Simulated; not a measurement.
# AlAs wire along [110], 8 atoms a period, H-terminated: bands under strain, part 2 of 3

Wanted: the relaxed geometry and the bands of the AlAs wire along [110], 8 atoms a period, H-terminated.

DFT PBE, plane waves, PAW; relaxation of a wire's period (the session's first sound run).

So far. Step 2 (Relaxation of atoms and period): The cell's length comes to 4.150 Å with spin left out.

**3. Bands of the perfect wire**

This step: DFT PBE, plane waves, PAW; bands of a perfect wire.

At the relaxed period the bands are computed along the axis; those that cross an energy going forward count the channels that a perfect wire would open there.

File input.yaml:

```yaml
crystal:
  lattice:
    - [15.764, 0.0, 0.0]
    - [0.0, 13.416, 0.0]
    - [0.0, 0.0, 4.1501381831]
  atoms:
    - { symbol: H, position: [0.403905986, 0.241338062, 0.0] }
    - { symbol: Al, position: [0.449011957, 0.347335231, 0.0] }
    - { symbol: H, position: [0.222771778, 0.604438643, 0.5] }
    - { symbol: H, position: [0.222771778, 0.395525663, 0.5] }
    - { symbol: Al, position: [0.271700961, 0.499982153, 0.5] }
    - { symbol: As, position: [0.541632624, 0.646725172, 0.5] }
    - { symbol: As, position: [0.541632624, 0.353239133, 0.5] }
    - { symbol: H, position: [0.603428822, 0.734102492, 0.5] }
    - { symbol: H, position: [0.603428822, 0.265861813, 0.5] }
    - { symbol: Al, position: [0.631775337, 0.499982153, 0.5] }
    - { symbol: As, position: [0.365573794, 0.499982153, 0.0] }
    - { symbol: H, position: [0.403905986, 0.758626244, 0.0] }
    - { symbol: Al, position: [0.449011957, 0.652629075, 0.0] }
    - { symbol: As, position: [0.722076885, 0.499982153, 0.0] }
    - { symbol: H, position: [0.785107914, 0.585440708, 0.0] }
    - { symbol: H, position: [0.785107914, 0.414523597, 0.0] }
kpoints:
  mp_grid: { grid: [1, 1, 20] }
  band_path: { path: ["Γ", Z], npoints: 90 }
scf:
  occupations: { method: fermi_dirac, width: 0.05 }
hamiltonian:
  xc: pbe
output:
  dos: { e_range: [-5, 4] }
  write_potential: true
  write_density: true
  volumetric_format: npy
```

On the command line:

```console
$ dft run input.yaml --threads 4 --pin off --max-ram 16384MiB --backend cpu --events-out ev --progress --plain --runs-dir out
```

Numbers of over 12 decimals in the logs are rounded to 6 here.

The log of the run:

```text
[...]
Crystal: 16 atoms, lattice volume = 877.712 Å³
Basis set: ecut = 420 eV, 17133 PW (Γ)
Bands: 56, of which v1, the nominal top of the filled ones, is band 40 counted from 1 (39 counted from 0)
Symmetry: 4 space group operations
[...]
k-points: 11 of 20
[...]
SCF iter   1: F=—  HF=-21702.053444 eV  |F-HF|=—  |Δ(HF+E_count)|=         —  Δρ=2.37e-3  dr2=5.32e-1  ethr=1.77e-3  ⟨swp⟩=8.5  Hψ=3094  notcnv=0  defer=7
[...]
SCF iter   8: F=-21701.897491 eV  HF=-21701.897491 eV  |F-HF|=4.66e-9  |Δ(HF+E_count)|=   3.30e-7  Δρ=1.81e-6  dr2=5.11e-8  ethr=1.25e-10  ⟨swp⟩=14.8  Hψ=3335  notcnv=0
SCF 1 converged in 8 iterations: F = -21701.897491 eV  dr2 = 5.11e-8
[...]
NSCF: frozen V_eff on 91 k-points
WARN: The output density's exchange-correlation potential varies sharply where the density is thin. Do not read a vacuum level from v_tot or v_xc, or from such a field of the output density. On a cell that repeats whose density bears no net charge and no dipole along the vacuum's axis use v_es (v_loc + v_h of the components); under efield.dipole_correction with no amplitude use v_es + v_field, which holds any externa [...]
SCF converged after 8 iterations
Free energy (F): -21701.897491 eV
[...]
Internal energy: -21701.897491 eV  (E = F + TS)
E sigma→0 (E₀):  -21701.897491 eV
Entropy (-TS):   -0.000000 eV (-0.000 meV/atom)
Fermi energy:    -1.828753 eV
[...]
--- Band table (eV; the first three rows and the last of 11) ---
  k-point 0: bands = [... 36 lower, -3.6846, -3.3999, -3.2822, -2.6855, -0.9896, -0.2537, -0.2127, 0.2682, ... 12 higher]
  k-point 1: bands = [... 36 lower, -3.7568, -3.3886, -3.2920, -2.7484, -0.8570, -0.1924, -0.1173, 0.3186, ... 12 higher]
  k-point 2: bands = [... 36 lower, -3.8713, -3.3797, -3.3683, -2.8733, -0.4998, -0.0814, 0.0849, 0.4527, ... 12 higher]
  k-point 10: bands = [... 36 lower, -3.9142, -3.8406, -3.7804, -3.6838, -0.0450, 0.1704, 0.3123, 0.3502, ... 12 higher]
```

Elapsed: 85 s, on 4 threads of Arm Neoverse V1, shared host; peak memory 2.8 GiB.

In the SCF lines HF is the Harris–Foulkes energy and dr2 the Hartree energy of the density residual, in eV; the loop may stop once dr2 is under the threshold and the program's other checks hold. Hψ counts applications of the Hamiltonian.

Numbers from this step:

| Item | Value |
| --- | --- |
| band gap | 1.696 eV |

The electronic bands at the labelled points (eV, zero at the Fermi level):

```csv
point,band 37,band 38,band 39,band 40,band 41,band 42,band 43,band 44
Γ,-1.86,-1.57,-1.45,-0.86,0.84,1.57,1.62,2.10
halfway,-2.20,-2.01,-1.61,-1.33,1.80,1.91,2.41,2.75
Z,-2.09,-2.01,-1.95,-1.85,1.78,2.00,2.14,2.18
```

The gap is 1.70 eV, with spin left out.

The path shows a direct gap of 1.70 eV (valence top at Γ, conduction bottom at Γ).

**4. At a strained period, period over the relaxed period 0.96, k-mesh 1×1×16**

This step: DFT PBE, plane waves, PAW; relaxation at a fixed period.

The period is set to 0.96 times the relaxed one and the atoms relax within it: strain changes bond lengths and angles, which shifts the bands against each other. Against the first PBE run of this kind, the mesh along the wire has 16 points against 20.

The cell differs from the one that the last finished run ended in (c 4.150 → 3.984 Å).

input.yaml: that of step 3 with these lines changed.

```diff
@@ -4,3 +4,3 @@
     - [0.0, 13.416, 0.0]
-    - [0.0, 0.0, 4.1501381831]
+    - [0.0, 0.0, 3.9841326558]
   atoms:
@@ -23,3 +23,3 @@
 kpoints:
-  mp_grid: { grid: [1, 1, 20] }
+  mp_grid: { grid: [1, 1, 16] }
   band_path: { path: ["Γ", Z], npoints: 90 }
@@ -29,6 +29,6 @@
   xc: pbe
+relax:
+  max_steps: 40
+  f_tol: 0.02
 output:
-  dos: { e_range: [-5, 4] }
-  write_potential: true
-  write_density: true
-  volumetric_format: npy
+  stress: true
```

The log of the run:

```text
Warning: output.stress: scf.convergence.dr2_threshold = 1e-7 eV (the SCF's general default) is looser than the 1.6e-9 eV advised for a printed stress (1e-10 eV for each atom of the cell: 16). What an SCF threshold leaves in a stress goes as its square root, and in the free energy as the threshold itself, and one threshold admits the most on a small cell: [figures from the program's tests cut] Every solve of this run  [...]
[...]
Crystal: 16 atoms, lattice volume = 842.604 Å³
Basis set: ecut = 420 eV, 16505 PW (Γ), exchange–correlation on 216×180×54 points (8 copies of the dense FFT grid, shifted against one another)
Bands: 56, of which v1, the nominal top of the filled ones, is band 40 counted from 1 (39 counted from 0)
Symmetry: 4 space group operations
[...]
k-points: 9 of 16
[...]
SCF iter   1: F=—  HF=-21701.949679 eV  |F-HF|=—  |Δ(HF+E_count)|=         —  Δρ=2.51e-3  dr2=6.31e-1  ethr=1.77e-3  ⟨swp⟩=7.9  Hψ=2452  notcnv=0  defer=11
[...]
SCF iter   6: F=-21701.760278 eV  HF=-21701.760278 eV  |F-HF|=4.05e-7  |Δ(HF+E_count)|=   2.21e-5  Δρ=1.64e-5  dr2=3.41e-6  ethr=1.25e-8  ⟨swp⟩=5.0  Hψ=1524  notcnv=0
SCF 1 converged in 6 iterations: F = -21701.760278 eV  dr2 = 3.41e-6
[...]
relax step   1: F+E_penalty+E_count = -21701.76027806 eV  Δ(F+E_penalty+E_count) = +0.000e0 eV  max|allowed force component| = 4.434e-1 eV/Å  Δτ_max = 0.0000 Å  (6 SCF iters, dr2 threshold 1.00e-5 eV, accepted)
[...]
SCF iter   5: F=-21701.806875 eV  HF=-21701.806878 eV  |F-HF|=2.57e-6  |Δ(HF+E_count)|=   8.96e-6  Δρ=2.70e-5  dr2=1.12e-5  ethr=1.54e-8  ⟨swp⟩=3.0  Hψ=1904  notcnv=0
SCF 2 converged in 5 iterations: F = -21701.806875 eV  dr2 = 1.12e-5
relax step   2: F+E_penalty+E_count = -21701.80687517 eV  Δ(F+E_penalty+E_count) = -4.660e-2 eV  max|allowed force component| = 3.534e-2 eV/Å  Δτ_max = 0.0910 Å  (5 SCF iters, dr2 threshold 1.23e-5 eV, accepted)
SCF iter   1: F=—  HF=-21701.807534 eV  |F-HF|=—  |Δ(HF+E_count)|=         —  Δρ=2.98e-4  dr2=7.29e-4  ethr=8.75e-6  ⟨swp⟩=2.2  Hψ=912  notcnv=0  defer=71
[...]
SCF iter   5: F=-21701.807394 eV  HF=-21701.807394 eV  |F-HF|=3.69e-8  |Δ(HF+E_count)|=   1.25e-7  Δρ=2.29e-6  dr2=6.54e-8  ethr=1.25e-10  ⟨swp⟩=5.0  Hψ=1664  notcnv=0
SCF 3 converged in 5 iterations: F = -21701.807394 eV  dr2 = 6.54e-8
relax step   3: F+E_penalty+E_count = -21701.80739361 eV  Δ(F+E_penalty+E_count) = -5.184e-4 eV  max|allowed force component| = 1.262e-2 eV/Å  Δτ_max = 0.0074 Å  (5 SCF iters, accepted)
[...]
the band table was solved once a step of the walk had ended and its energy, with any forces and stress, was formed, with the checks that follow a solve (3294 applications of the Hamiltonian). They found nothing against the state; the energy, forces and stress were not computed again (output.eigenvalues in the input reference)
[...]
SCF converged after 5 iterations
Free energy (F): -21701.807394 eV
[...]
Internal energy: -21701.807394 eV  (E = F + TS)
E sigma→0 (E₀):  -21701.807394 eV
Fermi energy:    -1.383110 eV
[...]
--- Forces (eV/Å), atoms counted from 1 ---
  atom   1  H      0.00164104     0.00069115     0.00000000
  atom   2  Al    -0.00969529     0.00110804     0.00000000
  atom   3  H      0.00110609    -0.00364674     0.00000000
  atom   4  H      0.00110609     0.00364674     0.00000000
  atom   5  Al    -0.00182457     0.00000000     0.00000000
  atom   6  As     0.00153612    -0.00295746     0.00000000
  atom   7  As     0.00153612     0.00295746     0.00000000
  atom   8  H     -0.00546068    -0.00532382     0.00000000
  atom   9  H     -0.00546068     0.00532382     0.00000000
  atom  10  Al     0.00972003     0.00000000     0.00000000
  atom  11  As     0.01261934     0.00000000     0.00000000
  atom  12  H      0.00164104    -0.00069115     0.00000000
  atom  13  Al    -0.00969529    -0.00110804     0.00000000
  atom  14  As     0.00706629     0.00000000     0.00000000
  atom  15  H     -0.00288568    -0.00112061     0.00000000
  atom  16  H     -0.00288568     0.00112061     0.00000000
  max |Σ_I F_I| component: 6.43e-5 eV/Å
--- Stress (GPa, compression-positive) ---
       -0.067608       0.000000       0.000000
        0.000000       0.002859       0.000000
        0.000000       0.000000       0.849509
  P = ⅓ Tr σ = 0.2616 GPa (2.616 kbar)
--- Band table (eV; the first three rows and the last of 9) ---
  k-point 0: bands = [... 36 lower, -3.2926, -3.2755, -3.2168, -2.2553, -0.5138, -0.1411, 0.0218, 0.4340, ... 12 higher]
  k-point 1: bands = [... 36 lower, -3.4621, -3.2592, -3.1930, -2.4127, -0.2913, -0.0897, 0.1175, 0.5343, ... 12 higher]
  k-point 2: bands = [... 36 lower, -3.7540, -3.2637, -3.2601, -2.7251, -0.0204, 0.1616, 0.2641, 0.8228, ... 12 higher]
  k-point 8: bands = [... 36 lower, -3.8259, -3.7670, -3.7366, -3.4886, -0.1013, 0.2049, 0.3377, 0.3431, ... 12 higher]
--- Relaxed structure (3 steps of the walk, 3 accepted, 0 SCFs on fresh bases) ---
  F+E_penalty+E_count = -21701.80739361 eV   max|allowed force component| = 1.262e-2 eV/Å
  atoms:
    - { symbol: H, position: [0.401381, 0.241475, 0.0] }
    - { symbol: Al, position: [0.447311, 0.346971, 0.0] }
    - { symbol: H, position: [0.217630, 0.604215, 0.5] }
    - { symbol: H, position: [0.217630, 0.395749, 0.5] }
    - { symbol: Al, position: [0.267025, 0.499982, 0.5] }
    - { symbol: As, position: [0.543922, 0.646744, 0.5] }
    - { symbol: As, position: [0.543922, 0.353221, 0.5] }
    - { symbol: H, position: [0.604592, 0.735122, 0.5] }
    - { symbol: H, position: [0.604592, 0.264842, 0.5] }
    - { symbol: Al, position: [0.633515, 0.499982, 0.5] }
    - { symbol: As, position: [0.364767, 0.499982, 0.0] }
    - { symbol: H, position: [0.401381, 0.758490, 0.0] }
    - { symbol: Al, position: [0.447311, 0.652994, 0.0] }
    - { symbol: As, position: [0.727679, 0.499982, 0.0] }
    - { symbol: H, position: [0.790094, 0.585860, 0.0] }
    - { symbol: H, position: [0.790094, 0.414105, 0.0] }
```

Elapsed: 92 s, on 4 threads; peak memory 2.7 GiB; 6 min of CPU time.

The steps of the relaxation:

```
step  energy less that of the first step (eV)  largest force component (eV/Å)
   1                                   0.0000                          0.4434
   2                                  -0.0466                          0.0353
   3                                  -0.0471                          0.0126
```

Forces are held to the 4 operations that the run works with; a distortion that breaks them can't arise in this run.

The atoms that moved most (Å):

```csv
atom,dx,dy,dz,length
As14,0.088,0.000,0.000,0.088
H3,-0.081,-0.003,0.000,0.081
H4,-0.081,0.003,0.000,0.081
H15,0.079,0.006,0.000,0.079
H16,0.079,-0.006,0.000,0.079
Al5,-0.074,0.000,0.000,0.074
H12,-0.040,-0.002,0.000,0.040
H1,-0.040,0.002,0.000,0.040
```

Final coordinates:

```cif
data_structure
_symmetry_space_group_name_H-M 'P 1'
_symmetry_Int_Tables_number 1
_cell_length_a 15.7640
_cell_length_b 13.4160
_cell_length_c 3.9841
_cell_angle_alpha 90.000
_cell_angle_beta 90.000
_cell_angle_gamma 90.000
_cell_volume 842.60
loop_
_atom_site_label
_atom_site_type_symbol
_atom_site_fract_x
_atom_site_fract_y
_atom_site_fract_z
_atom_site_occupancy
H1 H 0.40138 0.24147 0.00000 1
Al2 Al 0.44731 0.34697 0.00000 1
H3 H 0.21763 0.60422 0.50000 1
H4 H 0.21763 0.39575 0.50000 1
Al5 Al 0.26702 0.49998 0.50000 1
As6 As 0.54392 0.64674 0.50000 1
As7 As 0.54392 0.35322 0.50000 1
H8 H 0.60459 0.73512 0.50000 1
H9 H 0.60459 0.26484 0.50000 1
Al10 Al 0.63351 0.49998 0.50000 1
As11 As 0.36477 0.49998 0.00000 1
H12 H 0.40138 0.75849 0.00000 1
Al13 Al 0.44731 0.65299 0.00000 1
As14 As 0.72768 0.49998 0.00000 1
H15 H 0.79009 0.58586 0.00000 1
H16 H 0.79009 0.41410 0.00000 1
```

Numbers from this step:

| Property | Result |
| --- | --- |
| band gap | 1.742 eV |

The electronic bands at the labelled points (eV, zero at the Fermi level):

| point | band 37 | band 38 | band 39 | band 40 | band 41 | band 42 | band 43 | band 44 |
| --- | --- | --- | --- | --- | --- | --- | --- | --- |
| Γ | -1.91 | -1.89 | -1.83 | -0.87 | 0.87 | 1.24 | 1.40 | 1.82 |
| halfway | -2.56 | -2.36 | -1.91 | -1.71 | 1.37 | 1.49 | 2.04 | 2.37 |
| Z | -2.44 | -2.38 | -2.35 | -2.11 | 1.28 | 1.59 | 1.72 | 1.73 |

The gap is 1.74 eV, against 1.70 eV under PBE at the relaxed period.

**5. Strain along the wire, period over the relaxed period 0.98, k-mesh 1×1×15**

The period is set to 0.98 times the relaxed one and the atoms relax within it: strain changes bond lengths and angles, which shifts the bands against each other. Against the first PBE run of this kind, the mesh along the wire has 15 points against 20.

The cell differs from the one that the last finished run ended in (c 3.984 → 4.067 Å).

input.yaml: that of step 4 with these lines changed.

```diff
@@ -4,3 +4,3 @@
     - [0.0, 13.416, 0.0]
-    - [0.0, 0.0, 3.9841326558]
+    - [0.0, 0.0, 4.0671354194]
   atoms:
@@ -23,3 +23,3 @@
 kpoints:
-  mp_grid: { grid: [1, 1, 16] }
+  mp_grid: { grid: [1, 1, 15] }
   band_path: { path: ["Γ", Z], npoints: 90 }
```

The log of the run:

```text
[...]
Crystal: 16 atoms, lattice volume = 860.158 Å³
Basis set: ecut = 420 eV, 16841 PW (Γ), exchange–correlation on 216×180×60 points (8 copies of the dense FFT grid, shifted against one another)
Bands: 56, of which v1, the nominal top of the filled ones, is band 40 counted from 1 (39 counted from 0)
Symmetry: 4 space group operations
[...]
- { symbol: H, position: [0.604214, 0.734513, 0.5] }
    - { symbol: H, position: [0.604214, 0.265451, 0.5] }
    - { symbol: Al, position: [0.632940, 0.499982, 0.5] }
    - { symbol: As, position: [0.365008, 0.499982, 0.0] }
    - { symbol: H, position: [0.402513, 0.758769, 0.0] }
    - { symbol: Al, position: [0.448030, 0.653000, 0.0] }
    - { symbol: As, position: [0.725324, 0.499982, 0.0] }
    - { symbol: H, position: [0.788001, 0.585731, 0.0] }
    - { symbol: H, position: [0.788001, 0.414233, 0.0] }
[key lines of the parts left out:]
SCF converged after 2 iterations
Free energy (F): -21701.875260 eV
Fermi energy:    -1.610845 eV
P = ⅓ Tr σ = 0.0906 GPa (0.906 kbar)
```

Wall time 90 s (4 threads); peak memory 2.8 GiB.

Relaxation path:

```csv
step,energy less that of the first step (eV),largest force component (eV/Å)
1,0.0000,0.2095
2,-0.0110,0.0194
3,-0.0110,0.0195
```

Forces are held to the 4 operations that the run works with; a distortion that breaks them can't arise in this run.

The atoms that moved most (Å):

| atom | dx | dy | dz | length |
| --- | --- | --- | --- | --- |
| As14 | 0.051 | 0.000 | 0.000 | 0.051 |
| H3 | -0.049 | -0.002 | 0.000 | 0.049 |
| H4 | -0.049 | 0.002 | 0.000 | 0.049 |
| H15 | 0.046 | 0.004 | 0.000 | 0.046 |
| H16 | 0.046 | -0.004 | 0.000 | 0.046 |
| Al5 | -0.043 | 0.000 | 0.000 | 0.043 |
| H1 | -0.022 | -0.002 | 0.000 | 0.022 |
| H12 | -0.022 | 0.002 | 0.000 | 0.022 |

The relaxed structure:

```xyz
16
Lattice="15.7640 0.0000 0.0000 0.0000 13.4160 0.0000 0.0000 0.0000 4.0671" Properties=species:S:1:pos:R:3
H     6.3452    3.2359    0.0000
Al    7.0627    4.6549    0.0000
H     3.4631    8.1067    2.0336
H     3.4631    5.3088    2.0336
Al    4.2401    6.7078    2.0336
As    8.5576    8.6764    2.0336
As    8.5576    4.7391    2.0336
H     9.5248    9.8542    2.0336
H     9.5248    3.5613    2.0336
Al    9.9777    6.7078    2.0336
As    5.7540    6.7078    0.0000
H     6.3452   10.1796    0.0000
Al    7.0627    8.7606    0.0000
As   11.4340    6.7078    0.0000
H    12.4221    7.8582    0.0000
H    12.4221    5.5574    0.0000
```

The gap is 1.71 eV, against 1.70 eV under PBE at the relaxed period.

**6. Strain along the wire, period over the relaxed period 1.02, k-mesh 1×1×15**

The period is set to 1.02 times the relaxed one and the atoms relax within it: strain changes bond lengths and angles, which shifts the bands against each other. Against the first PBE run of this kind, the mesh along the wire has 15 points against 20.

The cell differs from the one that the last finished run ended in (c 4.067 → 4.233 Å).

input.yaml: that of step 5 with these lines changed.

```diff
@@ -4,3 +4,3 @@
     - [0.0, 13.416, 0.0]
-    - [0.0, 0.0, 4.0671354194]
+    - [0.0, 0.0, 4.2331409467]
   atoms:
```

The log of the run:

```text
[...]
Crystal: 16 atoms, lattice volume = 895.266 Å³
Basis set: ecut = 420 eV, 17487 PW (Γ), exchange–correlation on 216×180×60 points (8 copies of the dense FFT grid, shifted against one another)
Bands: 56, of which v1, the nominal top of the filled ones, is band 40 counted from 1 (39 counted from 0)
Symmetry: 4 space group operations
[...]
- { symbol: H, position: [0.602537, 0.733742, 0.5] }
    - { symbol: H, position: [0.602537, 0.266222, 0.5] }
    - { symbol: Al, position: [0.631152, 0.499982, 0.5] }
    - { symbol: As, position: [0.365759, 0.499982, 0.0] }
    - { symbol: H, position: [0.405398, 0.758606, 0.0] }
    - { symbol: Al, position: [0.449815, 0.652222, 0.0] }
    - { symbol: As, position: [0.719513, 0.499982, 0.0] }
    - { symbol: H, position: [0.782839, 0.585207, 0.0] }
    - { symbol: H, position: [0.782839, 0.414757, 0.0] }
[key lines of the parts left out:]
SCF converged after 6 iterations
Free energy (F): -21701.877986 eV
Fermi energy:    -2.025287 eV
P = ⅓ Tr σ = -0.1264 GPa (-1.264 kbar)
```

Elapsed: 95 s, on 4 threads; peak memory 2.9 GiB; 6.2 min of CPU time.

Relaxation path:

```csv
step,energy less that of the first step (eV),largest force component (eV/Å)
1,0.0000,0.1728
2,-0.0082,0.0401
3,-0.0092,0.0092
```

Forces are held to the 4 operations that the run works with; a distortion that breaks them can't arise in this run.

The atoms that moved most (Å):

| atom | dx | dy | dz | length |
| --- | --- | --- | --- | --- |
| As14 | -0.040 | 0.000 | 0.000 | 0.040 |
| H4 | 0.038 | -0.002 | 0.000 | 0.038 |
| H3 | 0.038 | 0.002 | 0.000 | 0.038 |
| H16 | -0.036 | 0.003 | 0.000 | 0.036 |
| H15 | -0.036 | -0.003 | 0.000 | 0.036 |
| Al5 | 0.034 | 0.000 | 0.000 | 0.034 |
| H12 | 0.024 | 0.000 | 0.000 | 0.024 |
| H1 | 0.024 | 0.000 | 0.000 | 0.024 |

The relaxed structure:

```cif
data_structure
_symmetry_space_group_name_H-M 'P 1'
_symmetry_Int_Tables_number 1
_cell_length_a 15.7640
_cell_length_b 13.4160
_cell_length_c 4.2331
_cell_angle_alpha 90.000
_cell_angle_beta 90.000
_cell_angle_gamma 90.000
_cell_volume 895.27
loop_
_atom_site_label
_atom_site_type_symbol
_atom_site_fract_x
_atom_site_fract_y
_atom_site_fract_z
_atom_site_occupancy
H1 H 0.40540 0.24136 0.00000 1
Al2 Al 0.44981 0.34774 0.00000 1
H3 H 0.22520 0.60459 0.50000 1
H4 H 0.22520 0.39538 0.50000 1
Al5 Al 0.27383 0.49998 0.50000 1
As6 As 0.54050 0.64654 0.50000 1
As7 As 0.54050 0.35342 0.50000 1
H8 H 0.60254 0.73374 0.50000 1
H9 H 0.60254 0.26622 0.50000 1
Al10 Al 0.63115 0.49998 0.50000 1
As11 As 0.36576 0.49998 0.00000 1
H12 H 0.40540 0.75861 0.00000 1
Al13 Al 0.44981 0.65222 0.00000 1
As14 As 0.71951 0.49998 0.00000 1
H15 H 0.78284 0.58521 0.00000 1
H16 H 0.78284 0.41476 0.00000 1
```

Electronic bands along the path, in eV, zero at the Fermi level:

```
  point  band 37  band 38  band 39  band 40  band 41  band 42  band 43  band 44
      Γ    -1.82    -1.44    -1.30    -0.85     0.82     1.66     1.67     2.21
halfway    -2.03    -1.86    -1.49    -1.17     2.00     2.10     2.54     2.92
      Z    -1.96    -1.82    -1.78    -1.76     2.02     2.19     2.33     2.38
```

The gap is 1.67 eV, against 1.70 eV under PBE at the relaxed period.

(Part 2 of 3 ends here.)

[Logs are printed without paths, hosts, clocks, repeated set-up lines and the standing remarks that a program may print on its own settings, such as how far it seeks lower states.]

[Hosts, paths, dates, database ids (printed as entryN), source tags and the programs' standing remarks are cut or masked in the printed files.]
